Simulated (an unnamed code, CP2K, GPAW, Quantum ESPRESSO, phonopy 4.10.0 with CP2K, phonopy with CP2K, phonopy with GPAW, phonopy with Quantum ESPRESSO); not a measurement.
# SiTe2 (P-3m1): frozen phonons in the unit cell, part 2 of 2

Wanted: relaxed cell and Γ modes of SiTe2 (P-3m1), from more than one program.

Quantum ESPRESSO 7.5; DFT LDA, plane waves, GBRV ultrasoft pseudopotentials (first level; the others are named where they enter).

So far, highest optical zone-centre mode (no LO-TO term) (cm⁻¹): step 5 (force constants by phonopy, Quantum ESPRESSO LDA (own cell)) 306; step 8 (force constants by phonopy, GPAW LDA (own cell)) 309.

### Step 11. Displaced cells, CP2K LDA DZVP-MOLOPT-SR-GTH

forces.py reads:

```python
import os
import numpy as np
from ase.io import read, write
from ase.units import Rydberg
from ase.calculators.cp2k import CP2K
from glob import glob

INP = '''&FORCE_EVAL
 &DFT
  &XC
   &XC_FUNCTIONAL PADE
   &END
  &END
  &MGRID
   REL_CUTOFF 60
  &END
  &QS
   EPS_DEFAULT 1E-12
  &END
  &KPOINTS
   SCHEME MONKHORST-PACK 15 15 1
   GAMMA_CENTERED T
  &END
  &SCF
   EPS_SCF 2E-8
   SCF_GUESS ATOMIC
   ADDED_MOS 8
   &DIAGONALIZATION
   &END
   &MIXING
    METHOD BROYDEN_MIXING
    ALPHA 0.2
    NBUFFER 10
   &END
   &SMEAR
    METHOD FERMI_DIRAC
    ELECTRONIC_TEMPERATURE 1160
   &END
  &END
 &END
&END'''

def calculator(label):
    return CP2K(command='mpirun -n 2 cp2k.psmp -s', label=label, xc=None, basis_set='DZVP-MOLOPT-SR-GTH', basis_set_file='BASIS_MOLOPT',
                potential_file='GTH_POTENTIALS', pseudo_potential='GTH-PADE', cutoff=800 * Rydberg, max_scf=200,
                stress_tensor=False, print_level='MEDIUM', inp=INP)

forces = []
for name in sorted(glob('POSCAR-*')):
    atoms = read(name, format='vasp')
    atoms.calc = calculator(name.replace('POSCAR', 'disp'))
    forces.append(atoms.get_forces())
    print(name, 'energy', round(atoms.get_potential_energy(), 6), 'eV  largest force', round(float(abs(forces[-1]).max()), 5), 'eV/A', flush=True)
    atoms.calc.close()
np.save('forces.npy', np.array(forces))
```

POSCAR reads:

```
Si Te
 1.0000000000000000
     3.7207391107075098    0.0000000000000000    0.0000000000000000
    -1.8603695803537554    3.2222545762932673    0.0000000000000000
     0.0000000000000000    0.0000000000000000   20.0000000000000000
 Si  Te 
   1   2
Direct
  0.0000000000000000  0.0000000000000000  0.5000000000000000
  0.3333333333333333  0.6666666666666666  0.5807703000000001
  0.6666666666666666  0.3333333333333333  0.4192297000000000
```

displace.py reads:

```python
import phonopy
from phonopy.interface.calculator import read_crystal_structure, write_supercells_with_displacements

cell, info = read_crystal_structure('POSCAR', interface_mode='vasp')
ph = phonopy.Phonopy(cell, supercell_matrix=[1, 1, 1], primitive_matrix='P')
ph.generate_displacements(distance=0.02)
write_supercells_with_displacements('vasp', ph.supercell, ph.supercells_with_displacements)
ph.save('phonopy_disp.yaml')
print(len(ph.supercells_with_displacements), 'displaced supercells of', len(ph.supercell), 'atoms')
```

Run with:

```bash
python displace.py
python forces.py
```

The largest force components lie between 0.14 and 0.17 eV/Å.

### Step 12. Force constants by phonopy, CP2K LDA DZVP-MOLOPT-SR-GTH

phonons.py reads:

```python
import numpy as np
import phonopy

ph = phonopy.load('phonopy_disp.yaml', produce_fc=False, is_nac=False)
f = np.load('forces.npy')
ph.forces = f - f.mean(axis=1, keepdims=True)
ph.produce_force_constants()
ph.symmetrize_force_constants()
ph.run_qpoints([[0, 0, 0]])
print('THz', np.round(ph.qpoints.frequencies[0], 3))
ph.set_irreps([0, 0, 0], degeneracy_tolerance=0.05)
ph.show_irreps()
```

Run with:

```bash
python phonons.py
```

Worked out from the results:

```yaml
highest_optical_zone_centre_mode_no_lo_to_term: 308.1 cm⁻¹
lowest_optical_zone_centre_mode: 85.01 cm⁻¹
```

No LO-TO term; unit eigenvectors of the mass-weighted matrix. The modes at Γ (shares of kinetic energy by element, %):

```csv
mode,frequency (cm⁻¹),Si %,Te %
1,0.0,10,90
2,0.0,10,90
3,0.0,10,90
4,85.0,0,100
5,85.0,0,100
6,149.5,0,100
7,211.8,90,10
8,211.8,90,10
9,308.1,90,10
```

The highest optical mode goes from 306.2 cm⁻¹ in the first level to 308.1 cm⁻¹ in the same cell.

### Step 13. Side by side: Quantum ESPRESSO LDA GBRV ultrasoft 40 (own cell) and CP2K LDA DZVP-MOLOPT-SR-GTH 800

Modes are paired by rank here, not by symmetry.

Worked out from the results:

```yaml
root_mean_square_difference: 1.24 cm⁻¹
largest_difference: 1.93 cm⁻¹
```

Mode numbers are those of the first run; the acoustic modes at Γ are left out. Frequencies side by side, by row:

```csv
q (reciprocal lattice),mode,Quantum ESPRESSO LDA GBRV ultrasoft 40 (own cell) (cm⁻¹),CP2K LDA DZVP-MOLOPT-SR-GTH 800 (cm⁻¹)
0 0 0,4,84.7,85.01
0 0 0,5,84.7,85.01
0 0 0,6,148.1,149.5
0 0 0,7,213.1,211.8
0 0 0,8,213.1,211.8
0 0 0,9,306.2,308.1
```

The largest difference on the solved modes is 1.93 cm⁻¹, 0.63 % of the first level's highest frequency.

### Step 14. All levels side by side

Results are set side by side.

Optical modes at the zone centre, no LO-TO term. Levels:

```csv
level,volume (Å³/atom),highest (cm⁻¹),median (cm⁻¹),lowest optical (cm⁻¹),imaginary modes
Quantum ESPRESSO LDA GBRV ultrasoft 40 (own cell),79.93,306.2,180.6,84.7,0
GPAW LDA 500 (own cell),79.53,308.8,180.9,84.2,0
CP2K LDA DZVP-MOLOPT-SR-GTH 800,79.93,308.1,180.7,85,0
```

The highest mode spans 306.2 to 308.8 cm⁻¹ over the rows.

### Step 15. Results

```yaml
space_group_after_relaxation: P-3m1
highest_and_lowest_optical_mode_quantum_espresso_lda_gbrv_ultrasoft_40_own_cell: 306 and 85 cm⁻¹
highest_and_lowest_optical_mode_gpaw_lda_500_own_cell: 309 and 84 cm⁻¹
highest_and_lowest_optical_mode_cp2k_lda_dzvp_molopt_sr_gth_800: 308 and 85 cm⁻¹
highest_optical_zone_centre_mode_no_lo_to_term_first_level: 306.2 cm⁻¹
```

**Reading.** With Quantum ESPRESSO LDA the optical modes of SiTe2 at the zone centre run from 85 to 306 cm⁻¹, so it is stable at Γ. In the first level's cell, CP2K LDA DZVP-MOLOPT-SR-GTH 800 misses Quantum ESPRESSO LDA GBRV ultrasoft 40 by 0.40 % of its highest frequency (root mean square). Each in its own relaxed cell, GPAW LDA 500 misses Quantum ESPRESSO LDA GBRV ultrasoft 40 by 0.36 % of its highest frequency (root mean square). GPAW LDA 500 (own cell) and CP2K LDA DZVP-MOLOPT-SR-GTH 800 stand 0.38 % apart by the same measure. Where modes are paired by rank, a crossing of modes can hide larger changes than these shares show. No row of the table has an imaginary mode at the zone centre; other wavevectors were not solved. These are harmonic frequencies at zero temperature: anharmonic shifts and linewidths and thermal expansion are left out. Spin-orbit coupling is left out, which can matter for the heavy elements here. The sheet is repeated along c with vacuum between and no cut of the Coulomb interaction. The functional closes or nearly closes the gap here, so the crystal was run with smearing as for a metal, whatever it is in nature. The unnamed code's run uses PAW files made for PBE under another functional. The sheet was typed on a prototype. The electrons are smeared by 0.0999611 and 0.1 eV in the forces, which acts like an electron temperature; in a metal or semimetal, modes can move by several per cent with it and with the k mesh.

[Host names and launcher messages were left out of these logs when they were recorded.]

[Logs are printed without paths, hosts, clocks, repeated set-up lines and the standing remarks that a program may print on its own settings, such as how far it seeks lower states.]

[Hosts, paths, dates, database ids (printed as entryN), source tags and the programs' standing remarks are cut or masked in the printed files.]
